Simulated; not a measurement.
**MgBiS3 (built on the sites of a database entry of BaBiO3): a soft mode frozen in**

Wanted: the energy along a soft mode of MgBiS3 (built on the sites of a database entry of BaBiO3) and the structure at the end.

Method: DFT RPBE, scalar-relativistic, plane waves, PAW.

The structure was built from a prototype and need not be the compound's stable phase.

**1. The structure**

The structure is cubic, space group Pm-3m (No. 221). The conventional cell has a = 5.224 Å, b = 5.224 Å, c = 5.224 Å, α = 90.00°, β = 90.00°, γ = 90.00°. Nearest to Mg lie 12 S at 3.69 Å. Nearest to Bi lie 6 S at 2.61 Å. S has 2 Bi at 2.61 Å nearest. Farther neighbours and most contacts between anions are not listed.

As a file:

```cif
data_structure
_symmetry_space_group_name_H-M 'P 1'
_symmetry_Int_Tables_number 1
_cell_length_a 5.2243
_cell_length_b 5.2243
_cell_length_c 5.2243
_cell_angle_alpha 90.000
_cell_angle_beta 90.000
_cell_angle_gamma 90.000
_cell_volume 142.58
loop_
_atom_site_label
_atom_site_type_symbol
_atom_site_fract_x
_atom_site_fract_y
_atom_site_fract_z
_atom_site_occupancy
Mg1 Mg 0.50000 0.50000 0.50000 1
Bi2 Bi 0.00000 0.00000 0.00000 1
S3 S 0.00000 0.50000 0.00000 1
S4 S 0.50000 0.00000 0.00000 1
S5 S 0.00000 0.00000 0.50000 1
```

**2. Response at finite wavevector**

The cell comes from relaxations at this level that are not shown. Stability and thermal properties need the whole zone. Linear response on a 2×2×2 q mesh gives force constants as far as a supercell of that size would.

Input file input.yaml:

```yaml
crystal:
  lattice:
    - [5.2242540258, 0.0, 0.0]
    - [0.0, 5.2242540258, 0.0]
    - [0.0, 0.0, 5.2242540258]
  atoms:
    - { symbol: Mg, position: [0.5, 0.5, 0.5] }
    - { symbol: Bi, position: [0.0, 0.0, 0.0] }
    - { symbol: S, position: [0.0, 0.5, 0.0] }
    - { symbol: S, position: [0.5, 0.0, 0.0] }
    - { symbol: S, position: [0.0, 0.0, 0.5] }
kpoints:
  mp_grid: { grid: [8, 8, 8] }
hamiltonian:
  xc: rpbe
scf:
  occupations: { method: methfessel_paxton, width: 0.2 }
output:
  eigenvalues: true
phonons:
  method: dfpt
  qmesh: [2, 2, 2]
  temperatures: { t_max: 1000, t_step: 50 }
  qpath:
    path:
      - [[0.0, 0.0, 0.0], [0.0, 0.5, 0.0], [0.5, 0.5, 0.0], [0.0, 0.0, 0.0], [0.5, 0.5, 0.5], [0.0, 0.5, 0.0]]
      - [[0.5, 0.5, 0.5], [0.5, 0.5, 0.0]]
    npoints: 10
```

Run with:

```sh
$ dft run input.yaml --threads 8 --pin off --max-ram 14336MiB --backend cpu --events-out ev --progress --plain --runs-dir out
```

Numbers of over 12 decimals in the logs are rounded to 6 here.

The program printed:

```text
Engine: dft, x86_64-unknown-linux-gnu
Pseudopotentials: kind: paw
Pseudopotential: Mg, paw, valence charge 10, recommended cutoff 420 eV (normal), Mg.paw
Pseudopotential: Bi, paw, valence charge 15, recommended cutoff 420 eV (normal), Bi.paw
Pseudopotential: S, paw, valence charge 6, recommended cutoff 420 eV (normal), S.paw
Functional definition: RPBE
  parameter kappa = 0.804
  parameter beta = 0.066725
  exchange = rpbe_x(kappa = kappa, mu = beta*pi^2/3)
  correlation = pbe_c(beta = beta)
Crystal: 5 atoms, lattice volume = 142.585 Å³
Basis set: ecut = 420 eV, 2801 PW (Γ), exchange–correlation on 72×72×72 points (8 copies of the dense FFT grid, shifted against one another)
Bands: 27, of which v1, the nominal top of the filled ones, is band 22 counted from 1 (21 counted from 0)
Symmetry: 48 space group operations
k-points: 35 of 512
Non-local potential: Mg, projectors of the file, l = 0: 3, l = 1: 2, l = 2: 1
Non-local potential: Bi, projectors of the file, l = 0: 2, l = 1: 2, l = 2: 2, l = 3: 2
Non-local potential: S, projectors of the file, l = 0: 2, l = 1: 2, l = 2: 2
PAW form: soft (Blöchl's): semilocal exchange-correlation on the pseudo side does not see the compensation charge
PAW frozen core: Mg, regenerated for the run's functional, and the local potential with it (the file was generated under x = pbe(κ = 0.804, μ = 0.219515), c = pbe(β = 0.066725))
PAW frozen core: Bi, regenerated for the run's functional, and the local potential with it (the file was generated under x = pbe(κ = 0.804, μ = 0.219515), c = pbe(β = 0.066725))
PAW frozen core: S, regenerated for the run's functional, and the local potential with it (the file was generated under x = pbe(κ = 0.804, μ = 0.219515), c = pbe(β = 0.066725))
PAW one-centre angular grid: Mg, 110 points (default); XC on 64 Gauss nodes
PAW one-centre angular grid: Bi, 590 points (default); XC on 64 Gauss nodes
PAW one-centre angular grid: S, 110 points (default); XC on 64 Gauss nodes
Initial density: superposition of atomic densities (neutral atoms: chi_scale 0, normalization atom), corrected by the library's trained network
Initial wavefunctions: pseudopotential atomic-orbital guess
Functional: x = rpbe, c = pbe(β = 0.066725)
SCF iter   1: F=—  HF=-17054.264198 eV  |F-HF|=—  |Δ(HF+E_count)|=         —  Δρ=3.57e-3  dr2=6.80e-2  ethr=1.77e-3  ⟨swp⟩=6.4  Hψ=4465  notcnv=0
preconditioner: auto → Kerker (q_TF=auto, 2.234 Å⁻¹)  [metal: Δε(μ)=0.018 eV  Ē_g=8.273 eV  σ=0.200 eV  W_gap=0.07  n_scr=26 (ndim 8)  ℏωp=15.5 eV  f_vac=0.006  D(μ)=3.83/eV (n_scr^D=26)]
SCF iter   2: F=—  HF=-17054.255197 eV  |F-HF|=—  |Δ(HF+E_count)|=   9.00e-3  S|Δr|=    0.00e0  Δρ=2.49e-3  dr2=3.62e-2  ethr=1.58e-4  ⟨swp⟩=1.0  Hψ=1225  notcnv=0  defer=4
SCF iter   3: F=—  HF=-17054.247191 eV  |F-HF|=—  |Δ(HF+E_count)|=   8.01e-3  S|Δr|=    0.00e0  Δρ=6.61e-4  dr2=1.88e-3  ethr=8.41e-5  ⟨swp⟩=2.0  Hψ=1098  notcnv=0  defer=4
SCF iter   4: F=—  HF=-17054.246718 eV  |F-HF|=—  |Δ(HF+E_count)|=   4.74e-4  S|Δr|=    0.00e0  Δρ=2.70e-4  dr2=1.60e-4  ethr=4.38e-6  ⟨swp⟩=2.2  Hψ=1595  notcnv=0  defer=4
SCF iter   5: F=—  HF=-17054.246693 eV  |F-HF|=—  |Δ(HF+E_count)|=   2.43e-5  S|Δr|=    0.00e0  Δρ=7.05e-5  dr2=1.07e-5  ethr=3.71e-7  ⟨swp⟩=2.2  Hψ=1560  notcnv=0  defer=4
SCF iter   6: F=—  HF=-17054.246687 eV  |F-HF|=—  |Δ(HF+E_count)|=   6.16e-6  S|Δr|=    0.00e0  Δρ=2.98e-5  dr2=2.77e-6  ethr=2.50e-8  ⟨swp⟩=2.6  Hψ=1759  notcnv=0  defer=4
SCF iter   7: F=—  HF=-17054.246703 eV  |F-HF|=—  |Δ(HF+E_count)|=   1.61e-5  S|Δr|=    0.00e0  Δρ=7.72e-6  dr2=2.08e-7  ethr=6.43e-9  ⟨swp⟩=2.4  Hψ=1417  notcnv=0  defer=10
SCF iter   8: F=—  HF=-17054.246703 eV  |F-HF|=—  |Δ(HF+E_count)|=   1.85e-7  S|Δr|=    0.00e0  Δρ=2.80e-6  dr2=2.50e-8  ethr=4.83e-10  ⟨swp⟩=2.0  Hψ=1355  notcnv=0  defer=10
SCF iter   9: F=—  HF=-17054.246703 eV  |F-HF|=—  |Δ(HF+E_count)|=   2.64e-8  S|Δr|=    0.00e0  Δρ=8.73e-7  dr2=3.94e-9  ethr=5.82e-11  ⟨swp⟩=2.1  Hψ=1273  notcnv=0  defer=10
SCF iter  10: F=—  HF=-17054.246703 eV  |F-HF|=—  |Δ(HF+E_count)|=   1.63e-9  S|Δr|=    0.00e0  Δρ=2.82e-7  dr2=2.00e-10  ethr=9.17e-12  ⟨swp⟩=2.0  Hψ=1164  notcnv=0  defer=10
SCF iter  11: F=-17054.246703 eV  HF=-17054.246703 eV  |F-HF|=7.28e-12  |Δ(HF+E_count)|=  4.22e-10  S|Δr|=    0.00e0  Δρ=6.24e-8  dr2=9.32e-12  ethr=1.00e-12  ⟨swp⟩=9.5  Hψ=5705  notcnv=0
SCF 1 converged in 11 iterations: F = -17054.246703 eV  dr2 = 9.32e-12
  greatest PAW one-centre occupation: 1.000 electrons in one spin orbital (limit 2), on the Mg atom at site 0 (counted from 0), in its partial waves of l = 0
phonons: the bands overlap, so this run is a metal and interpolates without the dipole-dipole term. If the crystal is really an insulator or semiconductor, its LO-TO splitting is missing
NSCF: frozen V_eff on 35 k-points
NSCF: frozen V_eff on 125 k-points
DFPT response loops at q = (0, 0, 0) (fractional): preconditioner auto → Kerker (q_TF=auto, 2.234 Å⁻¹) (partly filled bands, converged f_vac=0.003); β = 1.00, the filter's whole step (`scf.mixing.beta` (0.50) is not read by the response loops under this deck's `scf.mixing.preconditioner`; to damp them name `kerker` or `kerker_dos`, under which they read `scf.mixing.beta`, and type it under 1.00, their step now; both keys bind the ground state too); Broyden in place of MSR1
NSCF: frozen V_eff on 250 k-points
DFPT response loops at q = (0, 0, -0.5) (fractional): mixed as the last ones told, above
NSCF: frozen V_eff on 250 k-points
DFPT response loops at q = (0, -0.5, -0.5) (fractional): mixed as the last ones told, above
NSCF: frozen V_eff on 250 k-points
DFPT response loops at q = (-0.5, -0.5, -0.5) (fractional): mixed as the last ones told, above
SCF converged after 11 iterations
Stability not checked: this state was not tested for a lower state beside it, because cold or Methfessel-Paxton smearing, or corrected tetrahedra, fill the levels in a way that the test cannot read (fill_not_monotonic; see scf.lower_state_search)
Free energy (F): -17054.246703 eV
Harris-Foulkes:  -17054.246703 eV  (|F-HF|=7.28e-12)
Internal energy: -17054.237570 eV  (E = F + TS)
E sigma→0 (E₀):  -17054.244420 eV
Entropy (-TS):   -0.009133 eV (-1.827 meV/atom)
Fermi energy:    4.631095 eV
--- Per-component energies (eV) ---
  E_band       = -578.438482
  E_kinetic    = 691.296880
  E_local      = -4107.198559  (includes V_loc(G=0)·N_el)
  E_nonlocal   = 743.953650
  E_hartree    = 1432.661360
  E_xc         = -468.279930
  E_vxc        = -437.808162  (∫ρ·V_xc dr)
  E_paw        = -12788.097897  (= ΣΔE_a)
  E_vpaw       = -334.004559  (= ΣTr[D̂ρ^β])
  E_aug_tail   = -0.000426  (compensation charges beyond the density's cutoff)
  E_ewald      = -2558.495293
  E_core_change = -0.077355  (= ΣΔE_core)
  E_smearing   = -0.009133  (= −TS)
  E_closure    = -0.000000  (closes the sum)
  Σ components = -17054.246703   (vs F -17054.246703, Δ=0.00e0)
--- Band table (eV; the first three rows and the last of 35) ---
  k-point 0: bands = [... 18 lower, 3.7167, 3.8471, 3.8471, 3.8471, 4.3013, 10.3506, 10.3506, 10.4770, ... 1 higher]
  k-point 1: bands = [... 18 lower, 3.6744, 3.7968, 3.8206, 3.8206, 4.7603, 9.7230, 10.0644, 10.0644, ... 1 higher]
  k-point 2: bands = [... 18 lower, 3.5141, 3.6815, 3.8177, 3.8177, 5.4357, 8.8637, 9.7686, 9.7686, ... 1 higher]
  k-point 34: bands = [... 18 lower, 4.3775, 4.7918, 4.7918, 4.7918, 6.3789, 6.3789, 6.3789, 6.9061, ... 1 higher]
--- Phonons (Γ-DFPT): 4 representative perturbations + reference (Σ response iterations 12) ---
  ASR residual: 3.257e-5 → 0.000e0 eV/Å²; symmetrization residual: 4.395e-6 eV/Å²
  ASR residual per site (eV/Å²): 2.03e-5 8.40e-7 3.26e-5 3.26e-5 3.26e-5
  Γ frequencies (cm⁻¹): -192.88 -192.88 -192.88 -178.11 -178.11 -178.11 0.00 0.00 0.00 26.49 26.49 26.49 265.80 265.80 265.80
--- Phonons (arbitrary-q DFPT): 4 irreducible q on the 2×2×2 mesh ---
  q = [0.0000, 0.0000, 0.0000] (star 1, of the zone-centre solve; hermiticity 1.17e-6, symmetrization 4.34e-12): -192.88 -192.88 -192.88 -178.11 -178.11 -178.11 0.00 0.00 0.00 26.49 26.49 26.49 265.80 265.80 265.80
  q = [0.0000, 0.0000, -0.5000] (star 3, 9 solved perturbations in 975 linear systems a pass and spin channel, the states on 125 of 512 k-point pairs; hermiticity 5.70e-7, symmetrization 3.78e-8): -183.09 -183.09 -172.37 -127.75 -127.75 -121.72 -105.71 -57.79 -57.79 32.39 32.39 116.66 270.96 270.96 332.58
  q = [0.0000, -0.5000, -0.5000] (star 3, 9 solved perturbations in 975 linear systems a pass and spin channel, the states on 125 of 512 k-point pairs; hermiticity 1.22e-6, symmetrization 2.34e-8): -186.60 -186.60 -171.69 -140.56 -119.41 -119.41 -40.26 4.74 4.74 43.82 123.17 123.17 277.60 320.83 335.97
  q = [-0.5000, -0.5000, -0.5000] (star 1, 4 solved perturbations in 350 linear systems a pass and spin channel, the states on 125 of 512 k-point pairs; hermiticity 9.96e-7, symmetrization 8.62e-8): -191.55 -191.55 -191.55 -172.99 -172.99 -172.99 106.89 106.89 106.89 125.64 125.64 125.64 320.11 320.11 341.03
  sum rule: each row above includes the acoustic sum rule's correction from the zone centre's row sums; it moved no ω² by more than (0.53 cm⁻¹)²
  mesh force constants: q→R imaginary residual 5.23e-18; ASR residual 3.257e-5 → 0.000e0 eV/Å²; symmetrization residual 1.421e-14 eV/Å²
  interpolated dispersion: 62 rows × 15 modes
  density of states and harmonic sums: on the 12×12×12 q-mesh, interpolated from the force constants of a 2×2×2 supercell (no non-analytic term)
  largest difference from the sums on the solved wave vectors: F 1.01e-1 eV, S 1.43e-4 and C_V 2.47e-5 eV/K
  zero-point energy: 0.076269 eV/cell   skipped modes (ω ≤ 0): 634, of them read as no rigid motion or as one in doubt: 631 (7.587e0 modes/cell left out, lowest -192.88 cm⁻¹)   left out of the sums: 5.06e-1 of the cell's modes: C_V's classical limit lies that fraction below 3 k_B per atom; for a crystal, a wire or a layer, F and S can be off by more, and a phonons.interpolated_qmesh denser along its periods is the remedy for the sampling
```

Elapsed: 86 s, on 8 threads of Intel Xeon Platinum 8488C (Sapphire Rapids), shared host; peak memory 1.6 GiB; 10 min of CPU time.

Numbers from this step:

- volume per atom: 28.52 Å³
- gap on the k-mesh: 0 eV
- sum-rule residual before enforcement: 3.26e-5 eV/Å²
- lowest frequency on the path: -192.9 cm⁻¹
- point group: m-3m
- highest frequency on the path or at a solved wavevector: 341.0 cm⁻¹
- highest optical mode at the zone centre (no LO-TO term): 265.8 cm⁻¹
- lowest optical zone-centre mode: -192.9 cm⁻¹
- lowest mode on the q mesh (acoustic modes at Γ apart): -192.9 cm⁻¹

Frequencies (cm⁻¹) solved at each irreducible wavevector; negative means imaginary. Frequencies by wavevector, by row:

| q in reciprocal lattice units | star | mode 1 | mode 2 | mode 3 | mode 4 | mode 13 | mode 14 | mode 15 |
| --- | --- | --- | --- | --- | --- | --- | --- | --- |
| 0 0 0 | 1 | -192.9 | -192.9 | -192.9 | -178.1 | 265.8 | 265.8 | 265.8 |
| 0 0 -0.5 | 3 | -183.1 | -183.1 | -172.4 | -127.8 | 271 | 271 | 332.6 |
| 0 -0.5 -0.5 | 3 | -186.6 | -186.6 | -171.7 | -140.6 | 277.6 | 320.8 | 336 |
| -0.5 -0.5 -0.5 | 1 | -191.6 | -191.6 | -191.6 | -173 | 320.1 | 320.1 | 341 |

Interpolated from a 2×2×2 q mesh. The phonon branches at the labelled points (cm⁻¹):

| point | branch 1 | branch 2 | branch 3 | branch 4 | branch 12 | branch 13 | branch 14 | branch 15 |
| --- | --- | --- | --- | --- | --- | --- | --- | --- |
| Γ | -193 | -193 | -193 | -178 | 26 | 266 | 266 | 266 |
| halfway | -188 | -188 | -175 | -169 | 86 | 268 | 268 | 300 |
| X | -183 | -183 | -172 | -128 | 117 | 271 | 271 | 333 |
| halfway | -188 | -170 | -169 | -169 | 120 | 274 | 299 | 332 |
| M | -187 | -187 | -172 | -141 | 123 | 278 | 321 | 336 |
| halfway | -188 | -178 | -172 | -171 | 90 | 271 | 296 | 304 |
| Γ | -193 | -193 | -193 | -178 | 26 | 266 | 266 | 266 |
| halfway | -186 | -186 | -169 | -150 | 92 | 297 | 297 | 309 |
| R | -192 | -192 | -192 | -173 | 126 | 320 | 320 | 341 |
| halfway | -185 | -177 | -176 | -169 | 122 | 298 | 303 | 331 |
| X | -183 | -183 | -172 | -128 | 117 | 271 | 271 | 333 |
| jump to R | -192 | -192 | -192 | -173 | 126 | 320 | 320 | 341 |
| halfway | -188 | -188 | -172 | -172 | 125 | 301 | 320 | 336 |
| M | -187 | -187 | -172 | -141 | 123 | 278 | 321 | 336 |

Symmetry leaves 4 wavevectors to solve. The lowest mode among them, the acoustic zeros apart, lies at Γ and is imaginary, 192.9i cm⁻¹, so the energy falls along it.

**3. The mode frozen in, largest atomic shift 0 Å**

The mode followed lies at Γ with frequency 192.9i cm⁻¹ and is 3-fold degenerate, the softest among the wavevectors solved. At small amplitude the distorted cell has space group no. 38 by a symmetry search on the positions. The undistorted cell that holds it gives the zero of energy on the same k mesh.

input.yaml, the sections that differ from step 2:

```yaml
output:
  forces: true
  stress: true
  eigenvalues: true
# crystal, kpoints, hamiltonian, scf: as in step 2
# phonons: removed
```

The program printed:

```text
[...]
Crystal: 5 atoms, lattice volume = 142.585 Å³
Basis set: ecut = 420 eV, 2801 PW (Γ), exchange–correlation on 72×72×72 points (8 copies of the dense FFT grid, shifted against one another)
Bands: 27, of which v1, the nominal top of the filled ones, is band 22 counted from 1 (21 counted from 0)
Symmetry: 48 space group operations
[...]
k-points: 35 of 512
[...]
k-point 0: bands = [... 18 lower, 3.7167, 3.8471, 3.8471, 3.8471, 4.3014, 10.3508, 10.3508, 10.4770, ... 1 higher]
  k-point 1: bands = [... 18 lower, 3.6744, 3.7968, 3.8205, 3.8205, 4.7604, 9.7231, 10.0645, 10.0645, ... 1 higher]
  k-point 2: bands = [... 18 lower, 3.5141, 3.6815, 3.8177, 3.8177, 5.4357, 8.8638, 9.7686, 9.7686, ... 1 higher]
  k-point 34: bands = [... 18 lower, 4.3775, 4.7918, 4.7918, 4.7918, 6.3789, 6.3789, 6.3789, 6.9062, ... 1 higher]
[key lines of the parts left out:]
SCF converged after 8 iterations
Free energy (F): -17054.246703 eV
Fermi energy:    4.631101 eV
P = ⅓ Tr σ = -0.0006 GPa (-0.006 kbar)
```

Elapsed: 0.95 s, on 8 threads; peak memory 0.64 GiB.

This run has no spin polarisation although its electron count is odd.

Numbers from this step:

| Quantity | Value |
| --- | --- |
| pressure | -5.96e-4 GPa |
| energy from the undistorted cell | 0 meV/atom |

**4. The mode frozen in, largest atomic shift 0.6 Å**

The atoms are moved along the unstable eigenvector, the largest shift by 0.6 Å, with the cell fixed.

input.yaml, the sections that differ from step 3:

```yaml
crystal:
  lattice:
    - [5.2242540258, 0.0, 0.0]
    - [0.0, 5.2242540258, 0.0]
    - [0.0, 0.0, 5.2242540258]
  atoms:
    - { symbol: Mg, position: [0.5, 0.5812104593, 0.5812104593] }
    - { symbol: Bi, position: [0.0, 0.0012638695, 0.0012638695] }
    - { symbol: S, position: [0.0, 0.495474624, -0.0326397475] }
    - { symbol: S, position: [0.5, -0.0326397475, -0.0326397475] }
    - { symbol: S, position: [0.0, -0.0326397475, 0.495474624] }
# kpoints, hamiltonian, scf, output: as in step 3
```

The program printed:

```text
[...]
Crystal: 5 atoms, lattice volume = 142.585 Å³
Basis set: ecut = 420 eV, 2801 PW (Γ), exchange–correlation on 72×72×72 points (8 copies of the dense FFT grid, shifted against one another)
Bands: 27, of which v1, the nominal top of the filled ones, is band 22 counted from 1 (21 counted from 0)
Symmetry: 4 space group operations
[...]
k-point 0: bands = [... 18 lower, 3.7270, 3.7673, 3.7700, 3.8398, 4.9274, 9.4344, 9.6978, 10.0039, ... 1 higher]
  k-point 1: bands = [... 18 lower, 3.6193, 3.7542, 3.7695, 3.8362, 5.2022, 9.3699, 9.7226, 9.9869, ... 1 higher]
  k-point 2: bands = [... 18 lower, 3.4683, 3.7068, 3.7613, 3.7772, 5.7550, 8.9505, 9.7738, 9.8670, ... 1 higher]
  k-point 104: bands = [... 18 lower, 4.5390, 4.7485, 4.7718, 5.0394, 5.8908, 6.3883, 6.5052, 7.2146, ... 1 higher]
[key lines of the parts left out:]
SCF converged after 6 iterations
Free energy (F): -17055.032630 eV
Fermi energy:    4.617962 eV
P = ⅓ Tr σ = 0.4373 GPa (4.373 kbar)
```

Elapsed: 2.9 s, on 8 threads; peak memory 0.75 GiB; 21 s of CPU time.

This step gave:

* pressure: 0.4373 GPa
* energy from the undistorted cell: -157.5 meV/atom

The energy, extrapolated to zero smearing, is -157.47 meV/atom against the undistorted cell.

The run ends at a pressure of 0.44 GPa, with forces up to 1.6 eV/Å.

**5. Energy along the mode, all amplitudes (two of the runs are shown above)**

An imaginary frequency means negative curvature, so the energy should fall and then rise again as anharmonic terms take over.

This step gave:

```yaml
depth_at_the_lowest_point_sampled: 157.5 meV/atom
largest_atomic_shift_at_that_point: 0.6 Å
```

The energy from the parent by largest atomic shift:

| largest atomic shift (Å) | energy from the parent (meV/atom) |
| --- | --- |
| 0.000 | 0 |
| 0.040 | -0.763 |
| 0.080 | -3.05 |
| 0.140 | -9.34 |
| 0.220 | -23.0 |
| 0.320 | -48.3 |
| 0.450 | -93.3 |
| 0.600 | -157 |

Displacement at unit largest shift by atom:

| atom | x (Å) | y (Å) | z (Å) | size |
| --- | --- | --- | --- | --- |
| Mg1 | 0.000 | 0.707 | 0.707 | 1.000 |
| Bi2 | 0.000 | 0.011 | 0.011 | 0.016 |
| S3 | 0.000 | -0.039 | -0.284 | 0.287 |
| S4 | 0.000 | -0.284 | -0.284 | 0.402 |
| S5 | 0.000 | -0.284 | -0.039 | 0.287 |

The lowest of the steps tried is the last one, at 0.6 Å, 157 meV/atom below the parent; the bottom of the well need not coincide with a step.

(Continued in part 2 of 3.)

[Logs are printed without paths, hosts, clocks, repeated set-up lines and the standing remarks that a program may print on its own settings, such as how far it seeks lower states.]

[Hosts, paths, dates, database ids (printed as entryN), source tags and the programs' standing remarks are cut or masked in the printed files.]
